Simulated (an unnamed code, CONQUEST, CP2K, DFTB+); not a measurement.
# Running random packing of Li46Al54 (at. %) (90 atoms) with CP2K

Aim: run random packing of Li46Al54 (at. %) (90 atoms) in CP2K and see how near its forces come to a plane-wave reference.

Program: CP2K 2026.2. Level of theory: the method is named at each step. Results are calculated unless marked as measured.

### Step 1. Starting point

The cell holds 90 atoms: 41 Li and 49 Al. Cell: a = 12.065 Å, b = 12.065 Å, c = 12.065 Å, α = 90.0°, β = 90.0°, γ = 90.0°. 90 atoms (41 Li, 49 Al) packed at random in a cube at 1.52 g/cm³ and pushed apart as soft spheres; a start for melting by ab initio MD, not an equilibrated structure. Then every atom was moved at random, 0.05 Å r.m.s. a Cartesian component.

The yardstick, on the same geometry:

| Quantity | Value |
| --- | --- |
| method | Kohn-Sham DFT, PBE, PAW, plane waves (unnamed code); cutoff 420 eV, Γ point, fermi-dirac smearing of 0.05 eV; PAW set soft_2 |
| r.m.s. force component | 1.118 eV/Å |
| longest force | 4.855 eV/Å |
| pressure | 4.808 GPa |
| SCF cycles | 9 |
| time | 4.4 s on 4 threads of AMD EPYC 9R45, shared host |
| CPU time | 16 s |

### Step 2. PBE, DZVP-MOLOPT-SR, 800/50 Ry, diagonalisation

Method: Kohn-Sham DFT, PBE, GTH-PBE pseudopotentials, Gaussian and plane waves, DZVP-MOLOPT-SR-GTH, diagonalisation.

Input file input.inp:

```
&GLOBAL
  PROJECT cell
  RUN_TYPE ENERGY_FORCE
  PRINT_LEVEL LOW
&END GLOBAL
&FORCE_EVAL
  METHOD QS
  STRESS_TENSOR ANALYTICAL
  &DFT
    BASIS_SET_FILE_NAME BASIS_MOLOPT
    POTENTIAL_FILE_NAME GTH_POTENTIALS
    &MGRID
      CUTOFF 800
      REL_CUTOFF 50
      NGRIDS 5
    &END MGRID
    &QS
      EPS_DEFAULT 1.0E-12
    &END QS
    &SCF
      SCF_GUESS ATOMIC
      EPS_SCF 1.0E-06
      MAX_SCF 200
      ADDED_MOS 36
      &DIAGONALIZATION
        ALGORITHM STANDARD
      &END DIAGONALIZATION
      &SMEAR ON
        METHOD FERMI_DIRAC
        ELECTRONIC_TEMPERATURE [K] 580
      &END SMEAR
      &MIXING
        METHOD BROYDEN_MIXING
        ALPHA 0.15
        NBROYDEN 8
      &END MIXING
      &PRINT
        &RESTART OFF
        &END RESTART
      &END PRINT
    &END SCF
    &XC
      &XC_FUNCTIONAL PBE
      &END XC_FUNCTIONAL
    &END XC
    &PRINT
      &MULLIKEN ON
      &END MULLIKEN
      &HIRSHFELD ON
        SHAPE_FUNCTION DENSITY
      &END HIRSHFELD
      &MO ON
        EIGENVALUES T
        OCCUPATION_NUMBERS T
        MO_INDEX_RANGE 124 147
        &EACH
          QS_SCF 0
        &END EACH
        ADD_LAST NUMERIC
      &END MO
    &END PRINT
  &END DFT
  &SUBSYS
    &CELL
      A 12.06520 0.00000 0.00000
      B 0.00000 12.06520 0.00000
      C 0.00000 0.00000 12.06520
    &END CELL
    &COORD
      Li 3.54970 5.11178 8.01588
      Li 8.38206 10.84553 6.59556
      Li 3.02378 9.31687 11.12822
      Li 1.08756 1.66862 10.40973
      Li 1.93912 3.51616 2.06460
      Li 1.95360 0.31756 0.42144
      Li 4.45206 0.35725 9.16424
      Li 9.20008 6.26510 0.93952
      Li 11.89267 6.85726 11.30485
      Li 7.15539 6.20791 3.68001
      Li 6.50338 6.58639 8.17224
      Li 9.80599 9.01970 10.89705
      Li 5.91002 2.39494 4.71206
      Li 6.45754 8.66137 10.31719
      Li 4.46871 7.05597 9.47106
      Li 1.39305 3.18582 7.04113
      Li 7.14079 11.08985 8.84186
      Li 6.97151 2.88153 10.64995
      Li 8.66293 3.78099 8.26080
      Li 5.87189 7.15901 0.50408
      Li 1.42225 6.62910 7.48211
      Li 7.90693 3.61872 3.27751
      Li 4.02519 1.84851 2.45527
      Li 0.49166 8.87721 7.75430
      Li 2.30747 6.65142 10.56839
      Li 4.99391 4.45194 5.99978
      Li 2.96587 0.66129 6.20718
      Li 6.52570 9.84351 4.58321
      Li 3.52823 6.42424 3.45873
      Li 11.66246 1.21846 4.98546
      Li 3.04719 10.14720 6.04587
      Li 2.74133 5.42463 5.66497
      Li 1.18215 3.19318 4.50792
      Li 3.53848 7.79134 6.77063
      Li 10.80776 2.58690 8.59995
      Li 5.06666 5.13640 2.10538
      Li 11.29230 4.73873 5.14315
      Li 4.76274 1.72906 11.97700
      Li 7.92249 1.54628 0.56839
      Li 6.45705 11.15814 0.23768
      Li 7.21608 5.27165 6.04442
      Al 10.44074 7.37992 9.42533
      Al 11.55810 11.19880 9.47987
      Al 12.05229 7.57682 3.09388
      Al 3.42869 2.89649 9.80985
      Al 9.77414 1.25635 2.57906
      Al 5.45878 3.93820 9.02308
      Al 4.93479 11.63725 3.02330
      Al 6.45983 5.85162 10.53413
      Al 1.54990 7.27351 4.69107
      Al 10.88571 8.78503 1.00660
      Al 8.85706 11.58295 11.52359
      Al 0.13959 0.92673 2.47228
      Al 6.35257 3.33458 0.85458
      Al 3.61353 6.47588 0.55476
      Al 7.40116 0.50408 5.06147
[... 30 atom lines left out ...]
      Al 4.09179 11.26118 11.91656
      Al 10.76035 3.00556 11.05136
      Al 1.14209 4.04100 9.54707
      Al 7.21137 11.42731 2.89758
    &END COORD
    &KIND Li
      BASIS_SET DZVP-MOLOPT-SR-GTH-q3
      POTENTIAL GTH-PBE-q3
    &END KIND
    &KIND Al
      BASIS_SET DZVP-MOLOPT-SR-GTH-q3
      POTENTIAL GTH-PBE-q3
    &END KIND
  &END SUBSYS
  &PRINT
    &FORCES ON
    &END FORCES
    &STRESS_TENSOR ON
    &END STRESS_TENSOR
  &END PRINT
&END FORCE_EVAL
```

Command:

```
> OMP_NUM_THREADS=2 cp2k.psmp -i input.inp > output.txt
```

Numbers of over 12 decimals in the logs are rounded to 6 here.

What it wrote:

```text
CP2K| version string:                                       CP2K version 2026.2
 CP2K| Input file name                                                 input.inp
 GLOBAL| Basis set file name                                        BASIS_MOLOPT
 GLOBAL| Potential file name                                      GTH_POTENTIALS
 GLOBAL| Run type                                                   ENERGY_FORCE
 GLOBAL| Total number of message passing processes                             1
 GLOBAL| Number of threads for this process                                    2
 TOTAL NUMBERS AND MAXIMUM NUMBERS
  Total number of            - Atomic kinds:                                   2
                             - Atoms:                                         90
                             - Shell sets:                                    90
                             - Shells:                                       409
                             - Primitive Cartesian functions:                401
                             - Cartesian basis functions:                    932
                             - Spherical basis functions:                    883
  Maximum angular momentum of- Orbital basis functions:                        2
                             - Local part of the GTH pseudopotential:          6
                             - Non-local part of the GTH pseudopotential:      2
 SCF PARAMETERS         Density guess:                                    ATOMIC
                        max_scf:                                             200
                        eps_scf:                                        1.00E-06
                        added MOs                                        36    0
                        Mixing method:                            BROYDEN_MIXING
                                                charge density mixing in g-space
                        Smear method:                                FERMI_DIRAC
                        Electronic temperature [K]:                        580.0
                        Electronic temperature [a.u.]:                  1.84E-03
                        Accuracy threshold:                             1.00E-10
 Extrapolation method: initial_guess
 Number of electrons:                                                        270
 Number of occupied orbitals:                                                135
 Number of molecular orbitals:                                               171
 Number of orbital functions:                                                883
 Number of independent orbital functions:                                    883
 SCF WAVEFUNCTION OPTIMIZATION
  Step     Update method      Convergence         Total energy    Change
     1 NoMix/Diag. 0.15E+00    1.00128411      -414.0954219204 -4.14E+02
     2 Broy./Diag. 0.15E+00    0.11489894      -408.0522472255  6.04E+00
     3 Broy./Diag. 0.15E+00    0.16286069      -407.4869284629  5.65E-01
     4 Broy./Diag. 0.15E+00    0.04088498      -407.3398525034  1.47E-01
[...]
18 Broy./Diag. 0.15E+00    0.00000113      -406.5083312593  5.10E-06
    19 Broy./Diag. 0.15E+00    0.00000069      -406.5083411105 -9.85E-06
  *** SCF run converged in    19 steps ***
  Electronic density on regular grids:       -269.9999999999        0.0000000001
  Core density on regular grids:              269.9999999993       -0.0000000007
  Total charge density on r-space grids:       -0.0000000006
  Total charge density g-space grids:          -0.0000000006
  Overlap energy of the core charge distribution:               5.5382e-10
  Self energy of the core charge distribution:               -536.685341
  Core Hamiltonian energy:                                     71.918223
  Hartree energy:                                             171.805746
  Exchange-correlation energy:                               -113.538119
  Electronic entropic energy:                                  -0.00884974
  Fermi energy:                                                 0.112759
  Total energy:                                              -406.508341
  Total energy (extrapolated to T->0):                       -406.503916
 MO| EIGENVALUES AND OCCUPATION NUMBERS
 MO|
 MO|  Index      Eigenvalue [a.u.]        Eigenvalue [eV]             Occupation
 MO|    124               0.084962               2.311938               1.999999
 MO|    125               0.086824               2.362590               1.999999
 MO|    126               0.090705               2.468205               1.999988
[...]
MO|    146               0.133199               3.624527               0.000029
 MO|    147               0.134031               3.647174               0.000019
 MO| Sum:                                                             270.000000
 MO| E(Fermi):            0.112759 a.u.          3.068325 eV
 !-----------------------------------------------------------------------------!
                     Mulliken Population Analysis
 #  Atom  Element  Kind  Atomic population                           Net charge
       1     Li       1          2.977448                              0.022552
       2     Li       1          2.921397                              0.078603
       3     Li       1          3.253251                             -0.253251
[...]
89     Al       2          3.118395                             -0.118395
      90     Al       2          2.848875                              0.151125
 # Total charge                            270.000000                  0.000000
 !-----------------------------------------------------------------------------!
 !-----------------------------------------------------------------------------!
                           Hirshfeld Charges
  #Atom  Element  Kind  Ref Charge     Population                    Net charge
      1       Li     1       3.000          3.001                        -0.001
      2       Li     1       3.000          2.977                         0.023
      3       Li     1       3.000          2.992                         0.008
[...]
89       Al     2       3.000          3.041                        -0.041
     90       Al     2       3.000          3.037                        -0.037
  Total Charge                                                           -0.000
 !-----------------------------------------------------------------------------!
 ENERGY| Total FORCE_EVAL ( QS ) energy [hartree]           -406.508365
 FORCES| Atomic forces [hartree/bohr]
 FORCES|   Atom     x               y               z               |f|
 FORCES|      1 -1.10400832E-02 -3.34192967E-03  1.04753116E-02   1.55815302E-02
 FORCES|      2 -1.15109739E-02 -1.90040359E-02  1.39689082E-03   2.22622372E-02
 FORCES|      3  9.04317782E-03 -2.31268722E-02  6.58935903E-03   2.56914565E-02
[...]
FORCES|     89 -2.52937629E-02  2.11199695E-02 -3.03828995E-02   4.48212910E-02
 FORCES|     90  5.09778386E-02 -4.39507693E-03 -3.60253890E-02   6.25770356E-02
 FORCES| Sum     1.20857512E-06  3.99057526E-06 -5.66495133E-06
 FORCES| Total atomic force                                       7.03399021E-06
 STRESS| Analytical stress tensor [bar]
 STRESS|                        x                   y                   z
 STRESS|      x        5.27662713745E+04  -1.24082986114E+04   1.26794213100E+03
 STRESS|      y       -1.24082986114E+04   3.49878969560E+04  -5.91017008320E+03
 STRESS|      z        1.26794213100E+03  -5.91017008320E+03   6.07338086608E+04
 STRESS| 1/3 Trace                                             4.94959923305E+04
```

Banners, paths, timers and routine set-up lines are dropped from the logs unmarked, and long logs keep their key lines alone; longer cuts are marked.

Against the reference:

* r.m.s. force component: 1.116 eV/Å
* r.m.s. difference of force components: 25.46 meV/Å
* longest difference of force vectors: 95.01 meV/Å
* force difference over r.m.s. force: 2.277 %
* slope of forces against the reference's: 0.9984
* correlation of force components: 0.9997
* pressure: 4.95 GPa
* pressure difference: 0.1413 GPa

Length of the force difference by element (eV/Å):

| element | atoms | mean | most |
| --- | --- | --- | --- |
| Al | 49 | 0.038 | 0.095 |
| Li | 41 | 0.044 | 0.086 |

Local excerpt of 11 atoms (numbers count through the whole input) about Li39, which has 9 bonded neighbours where the commonest count for Li is 8; x, y, z are measured from there.

| atom | x | y | z | distance (Å) | bonds | Hirshfeld charge (e) | Fx | Fy | Fz (eV/Å) |
| --- | --- | --- | --- | --- | --- | --- | --- | --- | --- |
| Li39 | 0.00 | 0.00 | 0.00 | 0.00 | 9 | 0.03 | 0.50 | -0.12 | 0.46 |
| Al54 | -1.57 | 1.79 | 0.29 | 2.40 | 7 | -0.09 | 1.31 | 0.90 | 2.20 |
| Al52 | 0.93 | -2.03 | -1.11 | 2.49 | 7 | -0.05 | -2.27 | -0.25 | -3.00 |
| Li18 | -0.95 | 1.34 | -1.98 | 2.57 | 8 | 0.03 | 0.76 | -1.18 | -1.09 |
| Al46 | 1.85 | -0.29 | 2.01 | 2.75 | 8 | -0.03 | -1.29 | -0.98 | -0.02 |
| Li40 | -1.47 | -2.45 | -0.33 | 2.88 | 8 | 0.02 | 0.41 | -0.44 | 0.25 |
| Li38 | -3.16 | 0.18 | -0.66 | 3.23 | 10 | 0.02 | -0.47 | -0.81 | -0.30 |
| Al68 | 2.13 | 1.90 | 1.53 | 3.24 | 8 | 0.03 | 1.30 | 2.99 | -1.54 |
| Al90 | -0.71 | -2.18 | 2.33 | 3.27 | 9 | -0.04 | 2.62 | -0.23 | -1.85 |
| Al86 | 2.72 | -2.00 | 0.18 | 3.38 | 10 | 0.00 | 4.75 | 0.79 | 0.70 |
| Li22 | -0.02 | 2.07 | 2.71 | 3.41 | 7 | 0.04 | -0.30 | -0.24 | 0.27 |

Forces lie 2.3 % from the reference's.

### Step 3. PBE+D3(BJ), DZVP-MOLOPT-SR, 800/50 Ry, diagonalisation

Method: Kohn-Sham DFT, PBE+D3(BJ), GTH-PBE pseudopotentials, Gaussian and plane waves, DZVP-MOLOPT-SR-GTH, diagonalisation.

input.inp, as its differences from that of step 2:

```diff
@@ -44,2 +44,10 @@
       &END XC_FUNCTIONAL
+      &VDW_POTENTIAL
+        POTENTIAL_TYPE PAIR_POTENTIAL
+        &PAIR_POTENTIAL
+          TYPE DFTD3(BJ)
+          PARAMETER_FILE_NAME dftd3.dat
+          REFERENCE_FUNCTIONAL PBE
+        &END PAIR_POTENTIAL
+      &END VDW_POTENTIAL
     &END XC
```

What it wrote:

```text
CP2K| version string:                                       CP2K version 2026.2
 CP2K| Input file name                                                 input.inp
 GLOBAL| Basis set file name                                        BASIS_MOLOPT
 GLOBAL| Potential file name                                      GTH_POTENTIALS
 GLOBAL| Run type                                                   ENERGY_FORCE
 GLOBAL| Total number of message passing processes                             1
 GLOBAL| Number of threads for this process                                    2
 TOTAL NUMBERS AND MAXIMUM NUMBERS
  Total number of            - Atomic kinds:                                   2
                             - Atoms:                                         90
[... lines left out ...]
                        Smear method:                                FERMI_DIRAC
[... lines left out ...]
 Number of electrons:                                                        270
[... lines left out ...]
  Step     Update method    Convergence         Total energy    Change
[... lines left out ...]
  *** SCF run converged in    19 steps ***
[... lines left out ...]
  Fermi energy:                                                 0.112759
  Total energy:                                              -407.261315
  Total energy (extrapolated to T->0):                       -407.256890
[... lines left out ...]
 MO| E(Fermi):            0.112759 a.u.          3.068325 eV
[... lines left out ...]
 !-----------------------------------------------------------------------------!
 !-----------------------------------------------------------------------------!
                           Hirshfeld Charges
  #Atom  Element  Kind  Ref Charge     Population                    Net charge
      1       Li     1       3.000          3.001                        -0.001
      2       Li     1       3.000          2.977                         0.023
      3       Li     1       3.000          2.992                         0.008
[...]
89       Al     2       3.000          3.041                        -0.041
     90       Al     2       3.000          3.037                        -0.037
  Total Charge                                                           -0.000
 !-----------------------------------------------------------------------------!
 ENERGY| Total FORCE_EVAL ( QS ) energy [hartree]           -407.261338
 FORCES| Atomic forces [hartree/bohr]
 FORCES|   Atom     x               y               z               |f|
 FORCES|      1 -1.10692602E-02 -3.18603874E-03  1.05716707E-02   1.56345638E-02
 FORCES|      2 -1.13986554E-02 -1.91484081E-02  1.26973973E-03   2.23204641E-02
 FORCES|      3  8.92679705E-03 -2.32000795E-02  6.60717760E-03   2.57213178E-02
[...]
FORCES|     89 -2.51873260E-02  2.12825086E-02 -3.02817346E-02   4.47697444E-02
 FORCES|     90  5.11384852E-02 -4.26737614E-03 -3.60322092E-02   6.27030722E-02
 FORCES| Sum     1.20857512E-06  3.99057526E-06 -5.66495131E-06
 FORCES| Total atomic force                                       7.03399020E-06
 STRESS| Analytical stress tensor [bar]
 STRESS|                        x                   y                   z
 STRESS|      x        3.35674070481E+04  -1.23460078609E+04   1.28934689561E+03
 STRESS|      y       -1.23460078609E+04   1.58560058081E+04  -5.84893347752E+03
 STRESS|      z        1.28934689561E+03  -5.84893347752E+03   4.15668345939E+04
 STRESS| 1/3 Trace                                             3.03300824834E+04
```

Hardware: 2 threads.

Numbers from this run, and their distance from the reference:

| Property | Result |
| --- | --- |
| r.m.s. force component | 1.116 eV/Å |
| r.m.s. difference of force components | 27.3 meV/Å |
| longest difference of force vectors | 97.7 meV/Å |
| force difference over r.m.s. force | 2.442 % |
| slope of forces against the reference's | 0.9977 |
| correlation of force components | 0.9997 |
| pressure | 3.033 GPa |
| pressure difference | -1.775 GPa |

Against the first run (2.3 %), the force difference from the reference is 2.4 %; the model has changed, so this is no error of the program alone.

(Part 1 of 2 ends here.)

[Also dropped from logs without a mark: logging warnings of Python, and SIESTA's first energy breakdown and zero terms.]

[Logs are printed without paths, hosts, clocks, repeated set-up lines and the standing remarks that a program may print on its own settings, such as how far it seeks lower states.]

[Hosts, paths, dates, database ids (printed as entryN), source tags and the programs' standing remarks are cut or masked in the printed files.]
